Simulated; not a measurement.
Records of electronic-structure calculations.

### A hypothetical structure for SrGa3

It takes space group Fm-3m (No. 225, cubic). Conventional cell: a = 7.065 Å, b = 7.065 Å, c = 7.065 Å, α = 90.00°, β = 90.00°, γ = 90.00°. Nearest to Sr lie 8 Ga at 3.06 Å. Nearest to Ga lie 8 Ga at 3.06 Å. Nearest to Ga lie 4 Sr at 3.06 Å and 4 Ga at 3.06 Å. Farther neighbours are not listed.

- method: DFT, PBEsol, plane-wave PAW, files of the set soft_1, scalar-relativistic, no spin, cell and ions relaxed at zero pressure; PAW set soft_1 (and 1 further level or step)
- program: unnamed code
- settings of one run: cutoff 420 eV, 6×6×6 k-mesh, Fermi-Dirac occupations, smearing width 0.05 eV, PAW set soft 1
- cost: 2 runs, 8.2 s in all on 4 threads of Arm Neoverse V1, shared host (the runs of this entry)
- notes: Bands cross the Fermi level, so it is a metal or semimetal at this level. The electron count is odd, which forces that without spin polarisation or a larger cell.
- space group, relaxed: Fm-3m
- conventional cell: a = 7.065, b = 7.065, c = 7.065 Å; α = 90.0°, β = 90.0°, γ = 90.0°
- volume per atom: 22.04 Å³ (guess 25.94)

SrGa3 relaxes to Fm-3m with a = 7.065, b = 7.065 and c = 7.065 Å. The guessed volume was 18 % too large.

[Hosts, paths, dates, database ids (printed as entryN), source tags and the programs' standing remarks are cut or masked in the printed files.]
